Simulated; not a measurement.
```cif
data_mnbr2
_symmetry_space_group_name_H-M 'P 1'
_symmetry_Int_Tables_number 1
_cell_length_a 3.8208
_cell_length_b 3.8208
_cell_length_c 21.0520
_cell_angle_alpha 90.000
_cell_angle_beta 90.000
_cell_angle_gamma 120.000
_cell_volume 266.15
loop_
_atom_site_label
_atom_site_type_symbol
_atom_site_fract_x
_atom_site_fract_y
_atom_site_fract_z
_atom_site_occupancy
Br1 Br 0.66667 0.33333 0.42751 1
Mn2 Mn 0.00000 0.00000 0.50000 1
Br3 Br 0.33333 0.66667 0.57249 1
_calc_subject '1T-MnBr2 monolayer in a perpendicular field'
_calc_method 'plane-wave DFT, PBE-D3(BJ), built-in PAW (set soft_1); PAW set soft_1 (and 1 further level or step)'
_calc_program 'unnamed code'
_calc_settings_of_one_run 'cutoff 420 eV, 18×18×1 k-mesh, smearing width 0.02585 eV, collinear spin, 1 layers, stack 1T-MnBr2 monolayer, PAW set soft 1, starting moments 0.11 4.41 0.11 μB'
_calc_cost '4 runs, 3.9 min in all on 2 threads of Arm Neoverse V1, shared host (the runs of this entry)'
_calc_notes 'The run is spin-polarised, with a total moment of 5.00 μB a cell (absolute 5.00). The program’s warnings: stability check not made and xc potential rough in thin density. Semilocal functionals give gaps that are too small, and excitons are not included. Spin-orbit coupling is left out.'
_calc_gap_without_field '1.46 eV'
_calc_ionisation_energy_upper_face '5.89 eV'
_calc_electron_affinity_upper_face '4.43 eV'
_calc_equivalent_conductor_thickness_atoms_held '4.62 Å'
```

```cif
data_crtese
_symmetry_space_group_name_H-M 'P 1'
_symmetry_Int_Tables_number 1
_cell_length_a 3.4516
_cell_length_b 3.4516
_cell_length_c 21.2863
_cell_angle_alpha 90.000
_cell_angle_beta 90.000
_cell_angle_gamma 120.000
_cell_volume 219.62
loop_
_atom_site_label
_atom_site_type_symbol
_atom_site_fract_x
_atom_site_fract_y
_atom_site_fract_z
_atom_site_occupancy
Te1 Te 0.33333 0.66667 0.42281 1
Cr2 Cr 0.00000 0.00000 0.50656 1
Se3 Se 0.33333 0.66667 0.57719 1
_calc_subject '2H-CrSeTe monolayer in a perpendicular field'
_calc_method 'plane-wave DFT, PBE-D3(BJ), built-in PAW (set soft_1); PAW set soft_1 (and 1 further level or step)'
_calc_program 'unnamed code'
_calc_settings_of_one_run 'cutoff 420 eV, 18×18×1 k-mesh, smearing width 0.02585 eV, 1 layers, stack 2H-CrSeTe monolayer, PAW set soft 1'
_calc_cost '4 runs, 4.4 min in all on 2 threads of Arm Neoverse V1, shared host (the runs of this entry)'
_calc_notes 'This run has no spin polarisation, although Cr can carry a moment. The program’s warnings: dispersion switch in reach and xc potential rough in thin density. Semilocal functionals give gaps that are too small, and excitons are not included. The main runs have no spin polarisation; a magnetic state could lie lower and would change these results. Spin-orbit coupling is left out, which matters for the bands of elements this heavy.'
_calc_gap_without_field '0.392 eV'
_calc_ionisation_energy_upper_face '5.39 eV'
_calc_electron_affinity_upper_face '5.00 eV'
_calc_step_between_the_vacuum_levels '0.781 eV'
_calc_equivalent_conductor_thickness_atoms_held '5.81 Å'
```

[Logs are printed without paths, hosts, clocks, repeated set-up lines and the standing remarks that a program may print on its own settings, such as how far it seeks lower states.]

[Hosts, paths, dates, database ids (printed as entryN), source tags and the programs' standing remarks are cut or masked in the printed files.]

[Maps of the electrostatic potential energy from the program leave out the sawtooth potential of an applied field or a dipole correction, so their vacuum need not be flat; planar profiles and work functions include it.]
